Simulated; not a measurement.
**Quasiparticle gap of GeH (chair-type functionalised monolayer)**

How far does one-shot GW move the LDA gap of GeH (chair-type functionalised monolayer)?

Program: an electronic-structure code. Level of theory: LDA, then G0W0 on it, plane waves, PAW. Results are calculated unless marked as measured.

Report form: the programs' logs are mostly left out.

**1. The structure**

The cell holds 4 atoms: 2 Ge and 2 H. Its edges and angles: a = 3.919 Å, b = 3.919 Å, c = 34.800 Å, α = 90.0°, β = 90.0°, γ = 120.0°. It derives from Ge1H1. Vacuum lies along c.

The start is a generated structure, not a measured one. The Coulomb interaction is cut off across the vacuum.

**2. Relaxing the structure**

A relaxation at this level of theory: leftover forces would pass straight into the levels.

This step: DFT, LDA, plane waves, PAW; PAW set soft_1.

File input.yaml:

```yaml
crystal:
  lattice:
    - [3.9192, 0.0, 0.0]
    - [-1.9596, 3.3941267625, 0.0]
    - [0.0, 0.0, 34.8]
  atoms:
    - { symbol: Ge, position: [0.3333333333, 0.6666666667, 0.5114942529] }
    - { symbol: Ge, position: [0.6666666667, 0.3333333333, 0.4885057471] }
    - { symbol: H, position: [0.3333333333, 0.6666666667, 0.5543936782] }
    - { symbol: H, position: [0.6666666667, 0.3333333333, 0.4456063218] }
  periodic: [true, true, false]
kpoints:
  mp_grid: { grid: [6, 6, 1] }
hamiltonian:
  xc: lda
  pseudopotentials: { kind: paw, paw: { folder: soft_1 }, xc_functional: pbe }
scf:
  occupations: { method: fermi_dirac, width: 0.02 }
relax:
  f_tol: 0.01
  max_steps: 100
  cell: {}
output:
  write_density: true
  write_potential: true
  elf: true
  volumetric_format: npy
```

Started as:

```sh
$ dft run input.yaml --threads 2 --pin off --max-ram 73728MiB --backend cuda --events-out ev --progress --plain --runs-dir out --devices 1 --max-vram 13GiB
```

The job ended after 11 s (1 × NVIDIA H100 80GB HBM3 (shared by 6 runs) with 2 threads of AMD EPYC 7R13 (Zen 3), shared host; peak memory 1 GiB).

Step by step:

```tsv
step	energy less that of the first step (eV)	largest force component (eV/Å)	volume (Å³)
1	0.0000	1.0861	462.92
2	-0.0429	0.2570	471.39
3	-0.0492	0.0181	471.80
4	-0.0494	0.0177	473.01
5	-0.0494	0.0004	473.95
6*	-0.0502	0.0007	473.95
```

Relaxation steps marked * repeat the geometry before them on a plane-wave basis chosen anew for their cell, so energy and pressure can jump there.

Forces are held to the 12 operations that the run works with; a distortion that breaks them can't arise in this run.

```tsv
cell as run	before	after	change
a (Å)	3.919	3.966	+1.2 %
b (Å)	3.919	3.966	+1.2 %
```

The atoms that moved most (Å, along periodic axes as changes of fractional coordinates times the final cell, across vacuum about the mean position):

```tsv
atom	dx	dy	dz	length
Ge2	0.000	0.000	0.035	0.035
Ge1	0.000	0.000	-0.035	0.035
H4	0.000	0.000	-0.013	0.013
H3	0.000	0.000	0.013	0.013
```

Final coordinates:

```cif
data_structure
_symmetry_space_group_name_H-M 'P 1'
_symmetry_Int_Tables_number 1
_cell_length_a 3.9656
_cell_length_b 3.9656
_cell_length_c 34.8000
_cell_angle_alpha 90.000
_cell_angle_beta 90.000
_cell_angle_gamma 120.000
_cell_volume 473.95
loop_
_atom_site_label
_atom_site_type_symbol
_atom_site_fract_x
_atom_site_fract_y
_atom_site_fract_z
_atom_site_occupancy
Ge1 Ge 0.33333 0.66667 0.51050 1
Ge2 Ge 0.66667 0.33333 0.48950 1
H3 H 0.33333 0.66667 0.55477 1
H4 H 0.66667 0.33333 0.44523 1
```

**3. The LDA band structure**

Levels along a band path, at the cheap level, show where the edges lie and whether the meshes to come will hold them.

The cell differs from the one that the last finished run ended in (c 34.800 → 30.800 Å).

File input.yaml:

```yaml
crystal:
  lattice:
    - [3.9656224036, 0.0, 0.0]
    - [-1.9828112018, 3.4343297434, 0.0]
    - [0.0, 0.0, 30.8]
  atoms:
    - { symbol: Ge, position: [0.3333333333, 0.6666666667, 0.5118603261] }
    - { symbol: Ge, position: [0.6666666667, 0.3333333333, 0.4881396739] }
    - { symbol: H, position: [0.3333333333, 0.6666666667, 0.5618823602] }
    - { symbol: H, position: [0.6666666667, 0.3333333333, 0.4381176398] }
  periodic: [true, true, false]
kpoints:
  mp_grid: { grid: [6, 6, 1] }
  band_path:
    path:
      - [0, 0, 0]
      - [0.5, 0, 0]
      - [0.3333333333333, 0.3333333333333, 0]
      - [0, 0, 0]
    npoints: 10
hamiltonian:
  xc: lda
  pseudopotentials: { kind: paw, paw: { folder: soft_1 }, xc_functional: pbe }
scf:
  occupations: { method: fermi_dirac, width: 0.02 }
  n_extra_bands: 5
output:
  eigenvalues: true
  forces: true
  stress: true
  write_density: true
  write_potential: true
  elf: true
  volumetric_format: npy
```

Elapsed: 6.8 s, on 1 × NVIDIA H100 80GB HBM3 (shared by 6 runs) with 2 threads; peak memory 1 GiB; 6 s of CPU time.

Numbers from this step:

* filled bands: 15
* gap: 1.245 eV
* valence top at: Γ
* conduction bottom at: Γ
* least direct gap: 1.245 eV
* cell height: 30.80 Å
* thickness between outer atoms: 3.812 Å
* ionisation potential (top face): 4.968 eV
* electron affinity (top face): 3.722 eV

The gap is direct, at Γ.

Electronic bands along the path, in eV, zero at the top of the highest nominally filled band:

```tsv
point	band 12	band 13	band 14	band 15	band 16	band 17	band 18	band 19
Γ	-6.34	-2.46	0.00	0.00	1.25	3.76	4.21	4.21
halfway	-6.51	-3.10	-2.51	-0.98	2.27	4.31	4.42	5.59
M	-7.86	-3.75	-2.80	-1.63	1.93	3.60	4.65	6.69
halfway	-8.00	-3.63	-2.86	-2.63	3.67	3.78	4.84	5.22
K	-8.60	-3.52	-3.10	-3.10	4.08	4.53	4.53	7.06
halfway	-6.64	-3.21	-2.61	-1.71	3.72	3.90	4.47	5.37
Γ	-6.34	-2.46	0.00	0.00	1.25	3.76	4.21	4.21
```

ELF in the ca plane at fractional y = 0.333, with atoms of Ge and H within 0.2 Å of it. It is the smooth field of the valence electrons, not physical close to the nuclei.

Values in units of 1e-1, 6 rows by 16 columns, each cell a mean:
```
0.0 0.0 0.0 0.0 0.0 2.5 8.1 7.5 4.3 5.7 2.3 0.5 0.2 0.0 0.0 0.0
0.0 0.0 0.0 0.0 0.3 6.2 9.9 9.7 3.6 3.5 2.3 0.1 0.0 0.0 0.0 0.0
0.0 0.0 0.0 0.0 0.2 5.6 9.8 9.6 3.6 3.9 2.4 0.1 0.0 0.0 0.0 0.0
0.0 0.0 0.0 0.0 0.0 1.2 5.7 5.4 4.3 6.2 2.5 1.5 0.6 0.0 0.0 0.0
0.0 0.0 0.0 0.0 0.0 0.0 0.2 0.4 3.0 4.8 3.3 5.7 2.9 0.1 0.0 0.0
0.0 0.0 0.0 0.0 0.0 0.1 0.7 1.0 3.4 5.4 3.0 4.6 2.1 0.1 0.0 0.0
```
Columns run along c (16.0 Å, from fractional 0.20 to 0.72 of the cell), rows up along a (4.0 Å). Atoms in or near the plane, at fractional coordinates: Ge at (0.49, 0.67), H at (0.44, 0.67).

Electrostatic potential energy in the ca plane at fractional y = 0.333, with atoms of Ge and H within 0.2 Å of it. With pseudopotentials it is smooth inside the atoms' cores, unlike the true potential.

Values in eV, 6 rows by 16 columns, each cell a mean:
```
  0   0   0   0   0   0   0  -3 -13 -12  -2   0   0   0   0   0
  0   0   0   0   0   0  -2 -17 -23 -21  -3   0   0   0   0   0
  0   0   0   0   0   0  -2 -12 -22 -20  -2   0   0   0   0   0
  0   0   0   0   0   0   0  -1  -8  -8  -2   0   0   0   0   0
  0   0   0   0   0   0   0   0  -2  -6  -3   0   0   0   0   0
  0   0   0   0   0   0   0  -1  -3  -6  -3   0   0   0   0   0
```
Columns run along c (16.0 Å, from fractional 0.20 to 0.72 of the cell; values clipped at the 3rd and 97th percentile), rows up along a (4.0 Å). Atoms in or near the plane, at fractional coordinates: Ge at (0.49, 0.67), H at (0.44, 0.67).

**4. G0W0 on the 6×6×1 mesh**

Now the one-shot GW correction: screening in the RPA, then the self-energy of the levels asked for. This step takes PAW set soft_1 files.

This step: G0W0 on LDA, plane waves, PAW; PAW set soft_1.

input.yaml, the sections that differ from step 3:

```yaml
kpoints:
  mp_grid: { grid: [6, 6, 1] }
scf:
  occupations: { method: fixed }
  convergence: { dr2_threshold: 1.0e-10 }
gw:
  n_empty_bands: 1098
  ecut_chi: 110.0
  qp_bands: [v2, c2]
  qp_kpoints: band_edges
  screening: { model: contour_deformation }
# crystal, hamiltonian: as in step 3
# output: removed
```

The job ended after 38 s (1 × NVIDIA H100 80GB HBM3 (shared by 6 runs) with 2 threads; peak memory 3.7 GiB; 54 s of CPU time).

This step gave:

```yaml
bands_summed: 1113
plane_waves_in_the_screening_matrix: 1115
q_points_in_the_mesh: 36
g0w0_gap_on_the_mesh: 2.391 eV
k_of_the_valence_top: 0, 0, 0
k_of_the_conduction_bottom: 0, 0, 0
starting_gap_on_the_mesh: 1.245 eV
z_at_the_valence_top: 0.7037
z_at_the_conduction_bottom: 0.7138
least_direct_g0w0_gap_on_the_computed_points: 2.391 eV
```

The gap on the mesh goes from 1.25 eV to 2.39 eV, a correction of +1.15 eV. Between the two edge states, bare exchange in place of the xc potential would open the gap by 5.26 eV, and correlation takes back 4.12 eV.

Limits: finite bands, cutoff and mesh; coarse mesh for a sheet; no spin-orbit coupling. v1 is the top filled band, c1 the lowest empty one. Levels before and after the correction, in eV, zero at the valence-band top of each column:

```tsv
	conduction bottom	valence top
Kohn-Sham	1.25	0.00
G0W0	2.39	0.00
```

```tsv
	level	occupation	energy (eV)
Kohn-Sham	Γ v2-v1	2	0.000
Kohn-Sham	Γ c1	0	1.245
Kohn-Sham	Γ c2	0	3.756
G0W0	Γ v2-v1	2	0.000
G0W0	Γ c1	0	2.391
G0W0	Γ c2	0	4.647
```

The parts of the quasiparticle energy at the two band edges (eV; QP = start + Σx + Σc − Vxc):

```tsv
run	edge	start	Σx	Σc	Vxc	Z	QP
G0W0	valence top	-4.97	-15.65	0.65	-14.54	0.70	-5.43
G0W0	conduction bottom	-3.72	-10.47	-3.47	-14.62	0.71	-3.04
```

**5. Spin-orbit coupling**

Spin-orbit coupling can split or shift the edges; a non-collinear run measures by how much.

This step: DFT, LDA with spin-orbit coupling, plane waves, PAW; PAW set soft_1.

File input.yaml:

```yaml
crystal:
  lattice:
    - [3.9656224036, 0.0, 0.0]
    - [-1.9828112018, 3.4343297434, 0.0]
    - [0.0, 0.0, 30.8]
  atoms:
    - { symbol: Ge, position: [0.3333333333, 0.6666666667, 0.5118603261] }
    - { symbol: Ge, position: [0.6666666667, 0.3333333333, 0.4881396739] }
    - { symbol: H, position: [0.3333333333, 0.6666666667, 0.5618823602] }
    - { symbol: H, position: [0.6666666667, 0.3333333333, 0.4381176398] }
  periodic: [true, true, false]
kpoints:
  mp_grid: { grid: [6, 6, 1] }
  band_path:
    path:
      - [0, 0, 0]
      - [0.5, 0, 0]
      - [0.3333333333333, 0.3333333333333, 0]
      - [0, 0, 0]
    npoints: 10
hamiltonian:
  xc: lda
  pseudopotentials: { kind: paw_fr, paw: { folder: soft_1 }, xc_functional: pbe }
scf:
  occupations: { method: fermi_dirac, width: 0.02 }
  n_extra_bands: 10
magnetization:
  noncollinear: true
  spin_orbit: true
output:
  eigenvalues: true
  forces: true
  stress: true
```

The job ended after 7.5 s (1 × NVIDIA H100 80GB HBM3 (shared by 6 runs) with 2 threads; peak memory 1.3 GiB).

This step gave:

- filled bands: 30
- gap: 1.145 eV
- valence top at: Γ
- conduction bottom at: Γ
- least direct gap: 1.145 eV
- cell height: 30.80 Å
- thickness between outer atoms: 3.812 Å
- ionisation potential (top face): 4.866 eV
- electron affinity (top face): 3.721 eV

The gap stands −0.10 eV against LDA.

With spin-orbit coupling the LDA gap goes from 1.245 eV to 1.145 eV, a change of −0.100 eV, read at the same corners and edge points and on the mesh. Added to the G0W0 gap, 2.391 eV, it gives 2.291 eV.

**6. Results**

- LDA gap: 1.25 eV, direct
- G0W0 gap on the mesh: 2.39 eV, from k = Γ to k = Γ
- with the spin-orbit change: 2.29 eV
- GW settings: 6×6×1 mesh, 1098 empty bands, screening to 110 eV, PAW set soft_1 files
- known limits: not at the basis limit; coarse mesh for a sheet

**Reading.** G0W0 changes the gap by +1.15 eV, from 1.25 eV to 2.39 eV on the mesh: the valence edge shifts by −0.46 eV and the conduction edge by +0.68 eV on the run's own scale; in a sheet such absolute shifts are far from their band limit. Z is 0.70 and 0.71 at the edges, as usual for well-defined quasiparticles. The GW step took 38 s, about 5.6 times the 6.8 s of the LDA step. Bands and cutoff are finite, so the gap is not at the basis limit. The miss can reach some tenths of an eV and take either sign; the mesh is an error of its own. The mesh in the plane is coarse for a sheet; gap and any exciton binding can still move on denser ones.

[Paths, hosts, dates, memory and timing lines, banners, echoed tables and standing remarks are left out of the program output.]

[Logs are printed without paths, hosts, clocks, repeated set-up lines and the standing remarks that a program may print on its own settings, such as how far it seeks lower states.]

[Runs of the session that timed out or met a known fault of the program may be left out.]

[Cells called generated may have been cut or substituted from an entry of the Crystallography Open Database or the Materials Project.]

[Hosts, paths, dates, database ids (printed as entryN), source tags and the programs' standing remarks are cut or masked in the printed files.]
